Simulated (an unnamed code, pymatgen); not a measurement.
# SrGa3, a series: strain component zz

```cif
data_sample
_cell_length_a 7.06511
_cell_length_b 7.06511
_cell_length_c 7.06511
_cell_angle_alpha 90.0000
_cell_angle_beta 90.0000
_cell_angle_gamma 90.0000
_space_group_name_H-M_alt 'P 1'
_space_group_IT_number 1
loop_
_space_group_symop_operation_xyz
  'x,y,z'
loop_
_atom_site_label
_atom_site_type_symbol
_atom_site_fract_x
_atom_site_fract_y
_atom_site_fract_z
_atom_site_occupancy
  Sr1 Sr 0.000000 0.000000 0.000000 1
  Sr2 Sr 0.000000 0.500000 0.500000 1
  Sr3 Sr 0.500000 0.000000 0.500000 1
  Sr4 Sr 0.500000 0.500000 0.000000 1
  Ga1 Ga 0.500000 0.000000 0.000000 1
  Ga2 Ga 0.250000 0.250000 0.750000 1
  Ga3 Ga 0.250000 0.750000 0.750000 1
  Ga4 Ga 0.500000 0.500000 0.500000 1
  Ga5 Ga 0.250000 0.750000 0.250000 1
  Ga6 Ga 0.250000 0.250000 0.250000 1
  Ga7 Ga 0.000000 0.000000 0.500000 1
  Ga8 Ga 0.750000 0.250000 0.250000 1
  Ga9 Ga 0.750000 0.750000 0.250000 1
  Ga10 Ga 0.000000 0.500000 0.000000 1
  Ga11 Ga 0.750000 0.750000 0.750000 1
  Ga12 Ga 0.750000 0.250000 0.750000 1
```

The structure is made up (other elements in a known structure type) and was relaxed with DFT (PBEsol) in that symmetry; it need not be stable.

Calculated pattern (pymatgen): kinematic powder X-ray diffraction, neutral independent atoms without anomalous dispersion, Lorentz-polarisation factor of an unpolarised beam without monochromator, no thermal factor.

Radiation: Mo Kα (mean) X-rays, λ = 0.71073 Å; lines of intensity 2 or more. The frame has x along a, y in the ab plane and z along c*. The series: strain component zz, fractional coordinates held.

Lines within 0.002° are merged and each list is scaled to its strongest, cut at its first lines and, in the strained lists, at 1. Unstrained pattern:

```tsv
2θ (°)	d (Å)	I	hkl
16.358	2.4979	100.0	220
23.214	1.7663	18.9	400
28.531	1.4422	40.5	422
33.062	1.2489	12.6	440
37.098	1.1171	16.9	620
40.789	1.0198	4.0	444
44.222	0.9441	17.4	642
```

Strain +0.003: cell a = 7.0651 Å, b = 7.0651 Å, c = 7.0863 Å, α = 90.00°, β = 90.00°, γ = 90.00°; space group I4/mmm.

| 2θ (°) | I | hkl |
| --- | --- | --- |
| 16.333 | 100.0 | 202 |
| 16.358 | 49.8 | 220 |
| 23.143 | 9.5 | 004 |
| 23.214 | 18.8 | 400 |
| 28.473 | 20.3 | 224 |
| 28.516 | 40.5 | 422 |
| 33.011 | 12.6 | 404 |
| 33.062 | 6.3 | 440 |
| 36.995 | 8.5 | 206 |
| 37.087 | 8.4 | 602 |
| 37.098 | 8.4 | 620 |
| 40.746 | 5.9 | 444 |
| 44.132 | 8.7 | 426 |
| 44.182 | 8.7 | 624 |
| 44.212 | 8.7 | 642 |

Strain +0.015: cell a = 7.0651 Å, b = 7.0651 Å, c = 7.1711 Å, α = 90.00°, β = 90.00°, γ = 90.00°; space group I4/mmm.

```tsv
2θ (°)	I	hkl
16.237	100.0	202
16.358	49.0	220
22.866	9.7	004
23.214	18.5	400
28.244	20.5	224
28.459	40.1	422
32.811	12.7	404
33.062	6.2	440
36.587	8.7	206
37.042	8.3	602
37.098	8.3	620
40.580	5.9	444
43.781	8.9	426
44.026	8.7	624
44.173	8.6	642
```

At strain +0.015, 220 at 16.358° splits into 16.237° (202) and 16.358° (220); 422 at 28.531° splits into 28.244° (224) and 28.459° (422); 400 at 23.214° splits into 22.866° (004) and 23.214° (400); 642 at 44.222° splits into 43.781° (426), 44.026° (624) and 44.173° (642). The symmetry falls from Fm-3m to I4/mmm. A line shifts by Δ(2θ) = −2 tan θ Δd/d, more at high angle for equal Δd/d.

**Question.** Another member of the series gives these lines. What strain (same component and sign)?

```csv
2θ (°),I
16.293,100.0
16.358,49.5
23.027,9.6
23.214,18.7
28.377,20.4
28.492,40.3
32.927,12.6
33.062,6.2
36.824,8.6
37.068,8.4
37.098,8.3
40.676,5.9
43.985,8.8
44.117,8.7
44.195,8.6
```

The line 206 stands at 36.995° for +0.003 and 36.587° for +0.015. Here it is at 36.824°, which interpolates to +0.0080. Strain +0.008; cell a = 7.0651 Å, b = 7.0651 Å, c = 7.1216 Å, α = 90.00°, β = 90.00°, γ = 90.00°.

Measured cost of this study's runs, whether or not they are used above (SrGa3), all on 4 threads of Arm Neoverse V1, shared host:

| program | run | level | atoms | k-mesh | cutoff | runs | wall time |
| --- | --- | --- | --- | --- | --- | --- | --- |
| pymatgen | X-ray powder pattern | – | – | – | – | 3 | 1.5 to 1.6 s each |
| unnamed code | cell relaxation | PBEsol | 4 | 6×6×6 | 420 eV | 1 | 4.5 s |

[Logs are printed without paths, hosts, clocks, repeated set-up lines and the standing remarks that a program may print on its own settings, such as how far it seeks lower states.]

[A formula made up here can match a known compound.]
